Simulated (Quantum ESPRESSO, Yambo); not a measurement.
# Quasiparticle gap of TeWSe (2H monolayer (Janus)) in Yambo, part 3 of 3

Wanted: ground state, empty states, screening and self-energy for TeWSe (2H monolayer (Janus)).

Quantum ESPRESSO 7.5 and Yambo 5.3.0; PBE and many-body steps on it, plane waves. Known limits of the many-body steps: not at the basis limit; no spin-orbit coupling.

So far. Step 3 (Bands along the symmetry lines): The gap is 1.344 eV, as in the run before at this level. Step 4 (Empty states on the mesh, 9×9×1 mesh, 262 bands): On this mesh the gap is 1.344 eV.

### Step 6. Screening and self-energy, 9×9×1 mesh, 138 bands, screening to 108.8 eV

G0W0 replaces the xc potential by the self-energy, built once from these orbitals. Only a window of levels is corrected, while the sums run over the empty bands that the input names.

This step: G0W0 on PBE, plane waves, norm-conserving pseudopotentials.

Input file gw2.in:

```
HF_and_locXC
gw0
dyson
ppa
em1d
rim_cut
rim_w
RandQpts= 3000000
RandGvec= 100 RL
CUTGeo= "slab z"
RandGvecW= 9 RL
EXXRLvcs= 104 Ry
VXCRLvcs= 416 Ry
Chimod= "HARTREE"
% BndsRnXp
 1 | 138 |
%
NGsBlkXp= 8 Ry
% LongDrXp
 1 | 1 | 0 |
%
% GbndRnge
 1 | 138 |
%
DysSolver= "n"
ExtendOut
PPAPntXp= 27.21138 eV
% QPkrange
 12 | 12 | 30 | 33 |
 1 | 1 | 30 | 33 |
%
```

Run with:

```sh
OMP_NUM_THREADS=1 mpirun -n 4 yambo -F gw2.in -J gw2 -C gw2 > gw2.log
```

What it wrote:

```text
 Yambo, version 5.3.0

 [02] CORE Variables Setup
 =========================

  [... cell, symmetries and grids as in the set-up ...]

  [02.05] Energies & Occupations
  ==============================

  [X] === General ===
  [X] Electronic Temperature                        :  0.000000  0.000000 [eV K]
  [X] Bosonic    Temperature                        :  0.000000  0.000000 [eV K]
  [X] Finite Temperature mode                       : no
  [X] El. density                                   :  0.35583E+24 [cm-3]
  [X] Fermi Level                                   :  2.419702 [eV]

  [X] === Gaps and Widths ===
  [X] Conduction Band Min                           :  1.344136 [eV]
  [X] Valence Band Max                              :  0.000000 [eV]
  [X] Filled Bands                                  :  31
  [X] Empty Bands                                   :   32  262
  [X] Direct Gap                                    :  1.344136 [eV]
  [X] Direct Gap localized at k                     :  12
  [X] Indirect Gap                                  :  1.344136 [eV]
  [X] Indirect Gap between kpts                     :  12  12
  [X] Last valence band width                       :  0.871766 [eV]
  [X] 1st conduction band width                     :  1.469495 [eV]

 [03] Transferred momenta grid and indexing
 ==========================================

 IBZ Q-points                                      :  12
 BZ  Q-points                                      :   81

 K/Q-points units:
 rlu = crystal or reduced units; cc = cartesian coordinates; iku = interal k-units

 Q [ 1]         [rlu]:  0.000000  0.000000  0.000000
 Q [ 2]         [rlu]:  0.21385E-17  0.11111       0.0000
 Q [ 3]         [rlu]:  0.42769E-17  0.22222       0.0000
 Q [ 4]         [rlu]:  0.64154E-17  0.33333       0.0000
 Q [ 5]         [rlu]:  0.85539E-17  0.44444       0.0000
 Q [ 6]         [rlu]:  0.111111  0.111111  0.000000
 Q [ 7]         [rlu]:  0.111111  0.222222  0.000000
 Q [ 8]         [rlu]:  0.111111  0.333333  0.000000
 Q [ 9]         [rlu]:  0.111111  0.444444  0.000000
 Q [10]         [rlu]:  0.222222  0.222222  0.000000
 Q [11]         [rlu]:  0.222222  0.333333  0.000000
 Q [12]         [rlu]:  0.333333  0.333333  0.000000

 [04] Coloumb potential Random Integration (RIM)
 ===============================================

 Performing RIM of v_slab

  [04.01] RIM initialization
  ==========================

  * Diagonal components only detected *

  8 x (sBL volume)        :  0.020835 [a.u.]
  sBZ random points       :  3000000
  Points outside the sBZ  :  24000829
  RL volume               :  0.210957 [a.u.]
  Integrated volume       :  0.210949 [a.u.]

  [04.02] RIM integrals
  =====================

  Gamma point sphere radius             :  0.029116 [a.u.]
  Points outside the sphere             :  2398884
  [Int_sBZ(q=0) 1/q^2]*(Vol_sBZ)^(-1/3) =:  7.360660
                                 should be <:  7.795600

  Summary of Coulomb integrals for non-metallic bands |Q|[au] RIM/Bare

  Q [1] 0.100000E-4 0.944207 * Q [2] 0.124000 0.944304
  Q [6] 0.214775 1.006693 * Q [3] 0.248001 1.012059
  Q [7] 0.328074 1.013960 * Q [4] 0.372001 1.012649
  Q [10] 0.429550 1.010547 * Q [8] 0.447089 1.009942
  Q [5] 0.496001 1.008393 * Q [11] 0.540505 1.007195
  Q [9] 0.568241 1.006563 * Q [12] 0.644324 1.005146
  Non-periodic chartesian directions : none
  Optical renormalization            :  32.12534 [au]
  Polarizability dimension           : length

 [05] Coloumb potential CutOffslab
 =================================

 Cut directionsZ
 Slab Cutoff:Z
 Symmetry test passed : yes

 [06] Dipoles
 ============

  [06.01] Setup: observables and procedures
  =========================================

  [WARNING] [x,Vnl] slows the Dipoles computation. To neglect it rename the ns.kb_pp file

 [07] Dynamic Dielectric Matrix (PPA)
 ====================================

 [WR./gw2//ndb.pp]---------------------------------------------------------------
  Brillouin Zone Q/K grids (IBZ/BZ)                :   12   81   12   81
  RL vectors                                       :  25311 [WF]
  Coulomb cutoff potential                         : slab z
  Electronic Temperature                           :  0.000000 [K]
  Bosonic    Temperature                           :  0.000000 [K]
  PPA    diel. fun.  energies                      : Perdew, Burke & Ernzerhof(X)+Perdew, Burke & Ernzerhof(C)
  wavefunctions                                    : Perdew, Burke & Ernzerhof(X)+Perdew, Burke & Ernzerhof(C)
  Global Gauge                                     : length
  X matrix size                                    :   431
  X band range                                     :    1  138
  X e/h energy range                               : -1.000000 -1.000000 [eV]
  X Time ordering                                  : R
  X Hxc Kernel                                     : HARTREE
  X Drude frequency                                :  0.000000  0.000000
  X poles                                          :  100.0000 [o/o]
  RL vectors in the sum                            :  25311
  [r,Vnl] included                                 : yes
  Field direction                                  :  0.707107E-5  0.707107E-5   0.00000
  BZ energy Double Grid                            : no
  BZ energy DbGd points                            : 0
  BZ Q point size factor                           : -1.000000
  X Optical Averaged directions                    : none

 [08] Local Exchange-Correlation + Non-Local Fock
 ================================================

 [VXC] Plane waves :  168437
 [EXS] Plane waves :  21117

 QP @ state[ 1 ] K range:  1  1
 QP @ state[ 1 ] b range:   30   33
 QP @ state[ 2 ] K range:  12  12
 QP @ state[ 2 ] b range:   30   33

 [xc] Functional : Perdew, Burke & Ernzerhof(X)+Perdew, Burke & Ernzerhof(C)
 [xc] LIBXC used to calculate xc functional
  PP Number of Atomic Species                      :  3
  NLCC RL compoments                               :  168437
  PP Number of Atomic Species                      :  3
  NLCC RL compoments                               :  168437

 [xc] E_xc :  -53.35011 [Ha]
      E_xc :  -106.7002 [Ry]

  Local XC kind (lXC) : Perdew, Burke & Ernzerhof(X)+Perdew, Burke & Ernzerhof(C)
  Non-Local XC kind (nlXC) : Hartree-Fock

  Corrections @ K [1] :  [eV]
 <30|nlXC|30> = -16.75722  0.11215E-16 <30|lXC|30> = -15.81485  0.18882E-15
 <31|nlXC|31> = -15.15211 -0.16043E-16 <31|lXC|31> = -14.37588 -0.37763E-15
 <32|nlXC|32> = -11.46207  0.20903E-17 <32|lXC|32> = -15.76297 -0.37763E-15
 <33|nlXC|33> = -11.46207 -0.89986E-18 <33|lXC|33> = -15.76297  0.18882E-15

  Corrections @ K [12] :  [eV]
 <30|nlXC|30> = -16.90720 -0.84593E-18 <30|lXC|30> = -14.49166  0.28323E-15
 <31|nlXC|31> = -14.92313  0.14501E-16 <31|lXC|31> = -14.80599  0.18882E-15
 <32|nlXC|32> = -11.74496 -0.75700E-17 <32|lXC|32> = -15.89596  0.47204E-16
 <33|nlXC|33> = -9.973120  0.65403E-18 <33|lXC|33> = -14.41146 -0.26552E-16

  [08.01] Hartree-Fock occupations report
  =======================================

  [Hartree-Fock] === General ===
  [Hartree-Fock] Electronic Temperature             :  0.000000  0.000000 [eV K]
  [Hartree-Fock] Bosonic    Temperature             :  0.000000  0.000000 [eV K]
  [Hartree-Fock] Finite Temperature mode            : no
  [Hartree-Fock] El. density                        :  0.35583E+24 [cm-3]
  [Hartree-Fock] Fermi Level                        :  2.419702 [eV]

  [Hartree-Fock] === Gaps and Widths ===
  [Hartree-Fock] Conduction Band Min                :  1.544497 [eV]
  [Hartree-Fock] Valence Band Max                   : -0.117139 [eV]
  [Hartree-Fock] Filled Bands                       :  31
  [Hartree-Fock] Empty Bands                        :   32  262
  [Hartree-Fock] Direct Gap                         :  1.951996 [eV]
  [Hartree-Fock] Direct Gap localized at k          :  11
  [Hartree-Fock] Indirect Gap                       :  1.661635 [eV]
  [Hartree-Fock] Indirect Gap between kpts          :  12   7
  [Hartree-Fock] Last valence band width            :  0.848833 [eV]
  [Hartree-Fock] 1st conduction band width          :  5.570027 [eV]

 [09] Dyson equation: Newton solver
 ==================================

  [09.01] RIM-W interpolation
  ===========================

  [WARNING] RIM-W works only for 2D semiconductors with slab cutoff
  Found compatible q grid: 2D
  q_min[ 1 ]:  0.11111      0.47492E-12   0.0000     [rlu]
   0.111111  0.055556  0.000000 [iku]
  q_min[ 2 ]:  0.21385E-17  0.11111       0.0000     [rlu]
  -0.11188E-10  0.11111       0.0000     [iku]
  G-vectors :   9
  G-vectors loaded:   61
  Number of interpolated frequencies:  2

  Evaluating coefficients q = 0
  Evaluating coefficients q = 0

  [09.02] RIM-W integrals
  =======================

  8 x (sBL volume)        :  0.020835 [a.u.]
  sBZ random points       :  3000000
  Points outside the sBZ  :  24000829
  RL volume               :  0.210957 [a.u.]
  Integrated volume       :  0.210949 [a.u.]

  [09.03] RIM integrals
  =====================

  Comparison between head Wc = W - v averages: < Wc > [au] RIM-W/RIM

   < -Wc [Q = 1] > 0.284814E-1 0.504528E-4 * < -Wc [Q = 2] > 0.005179 0.005075
   < -Wc [Q = 3] > 0.001088 0.001072 * < -Wc [Q = 4] > 0.396266E-3 0.392912E-3
   < -Wc [Q = 5] > 0.187515E-3 0.186502E-3 * < -Wc [Q = 6] > 0.001536 0.001509
   < -Wc [Q = 7] > 0.545136E-3 0.539813E-3 * < -Wc [Q = 8] > 0.246800E-3 0.245364E-3
   < -Wc [Q = 9] > 0.130445E-3 0.129917E-3 * < -Wc [Q = 10] > 0.274272E-3 0.272642E-3
   < -Wc [Q = 11] > 0.149809E-3 0.149224E-3 * < -Wc [Q = 12] > 0.928539E-4 0.925856E-4

  Comparison between head Wc = W - v averages: < Wc > [au] RIM-W/RIM

   < -Wc [G = 1,G`=0] > 0.284814E-1 0.504528E-4 * < -Wc [G = 2,G`=0] >-0.001247 0.000000
   < -Wc [G = 3,G`=0] >-0.001247 0.000000 * < -Wc [G = 4,G`=0] >-0.194566E-4  0.00000
   < -Wc [G = 5,G`=0] >-0.194560E-4  0.00000 * < -Wc [G = 6,G`=0] > 0.103494E-3  0.00000
   < -Wc [G = 7,G`=0] > 0.103494E-3  0.00000 * < -Wc [G = 8,G`=0] >-0.940422E-5  0.00000
   < -Wc [G = 9,G`=0] >-0.940435E-5  0.00000

 [10] G0W0 (W PPA)
 =================

 [  GW  ] Bands range     :    1  138
 [GW/PPA] G damping       :  0.100000 [eV]

 QP @ state[ 1 ] K range:  1  1
 QP @ state[ 1 ] b range:   30   33
 QP @ state[ 2 ] K range:  12  12
 QP @ state[ 2 ] b range:   30   33

  Sc/G bands                                       :    1  138
  Sc/G damping                                     :  0.100000 ev
  Sc bands terminator                              : no
  Sx RL components                                 :  21117

  QP @ state[ 1 ] K range                          :  1  1
  QP @ state[ 1 ] b range                          :   30   33
  QP @ state[ 2 ] K range                          :  12  12
  QP @ state[ 2 ] b range                          :   30   33
  GF energies kind                                 : Perdew, Burke & Ernzerhof(X)+Perdew, Burke & Ernzerhof(C)
  GF WF`s kind                                     : Perdew, Burke & Ernzerhof(X)+Perdew, Burke & Ernzerhof(C)
  Xs energies kind                                 : Perdew, Burke & Ernzerhof(X)+Perdew, Burke & Ernzerhof(C)
  Xs WF`s kind                                     : Perdew, Burke & Ernzerhof(X)+Perdew, Burke & Ernzerhof(C)

 [14] Game Over & Game summary
```

This step gave:

| Property | Result |
| --- | --- |
| G0W0 gap on the points computed | 2.176 eV |
| starting gap on the mesh | 1.344 eV |
| k of the valence top | 0.3333, 0.3333, 0 |
| k of the conduction bottom | 0.3333, 0.3333, 0 |
| least direct G0W0 gap on the computed points | 2.176 eV |
| Z at the valence top | 0.7551 |
| Z at the conduction bottom | 0.7494 |

The gap on the mesh goes from 1.34 eV to 2.18 eV, a correction of +0.83 eV.

Limits: finite bands, cutoff and mesh; no spin-orbit coupling. v1 is the top filled band, c1 the lowest empty one. Levels before and after the correction, in eV, zero at the valence-band top of each column:

|  | conduction bottom | valence top |
| --- | --- | --- |
| Kohn-Sham | 1.34 | 0.00 |
| G0W0 | 2.18 | 0.00 |

|  | level | energy (eV) |
| --- | --- | --- |
| Kohn-Sham | (0.333 0.333 0) v2 | -2.026 |
| Kohn-Sham | (0.333 0.333 0) v1 | 0.000 |
| Kohn-Sham | (0.333 0.333 0) c1 | 1.344 |
| Kohn-Sham | (0.333 0.333 0) c2 | 2.417 |
| G0W0 | (0.333 0.333 0) v2 | -2.436 |
| G0W0 | (0.333 0.333 0) v1 | 0.000 |
| G0W0 | (0.333 0.333 0) c1 | 2.176 |
| G0W0 | (0.333 0.333 0) c2 | 3.169 |

### Step 7. Where the time went

Times are wall times on the hardware named with each run, good to a factor of about two.

| step | time | memory (GiB) |
| --- | --- | --- |
| ground state | 1.8 min | 1.0 |
| bands along the symmetry lines | 31 s | 0.73 |
| empty states on the mesh | 5.2 min | 2.2 |

### Step 8. Summary of results

```
PBE gap              : 1.34 eV, direct
G0W0 gap on the mesh : 2.18 eV
GW settings          : 9×9×1 mesh, 138 bands, screening to 108.8 eV, Godby-Needs plasmon pole
known limits         : not at the basis limit; no spin-orbit coupling
```

G0W0 moves the gap on the mesh from 1.34 eV to 2.18 eV (+0.83 eV), with Z of 0.76 and 0.75 at the edges. Only 2 of the mesh's irreducible points were corrected, so a valley elsewhere could overtake. The dearest step here is «screening and self-energy». Bands and cutoff are finite, so the gap is not at the basis limit. The miss can reach some tenths of an eV and take either sign; the mesh is an error of its own. In the G0W0 run levels were corrected at 2 k points alone, so a gap called «on the mesh» is the least over those, and an edge elsewhere would be missed. The many-body steps are scalar-relativistic: spin-orbit coupling is not in them.

[Paths, hosts, dates, memory and timing lines, banners, echoed tables and standing remarks are left out of the program output.]

[Logs are printed without paths, hosts, clocks, repeated set-up lines and the standing remarks that a program may print on its own settings, such as how far it seeks lower states.]

[Runs of the session that timed out or met a known fault of the program may be left out.]

[Hosts, paths, dates, database ids (printed as entryN), source tags and the programs' standing remarks are cut or masked in the printed files.]
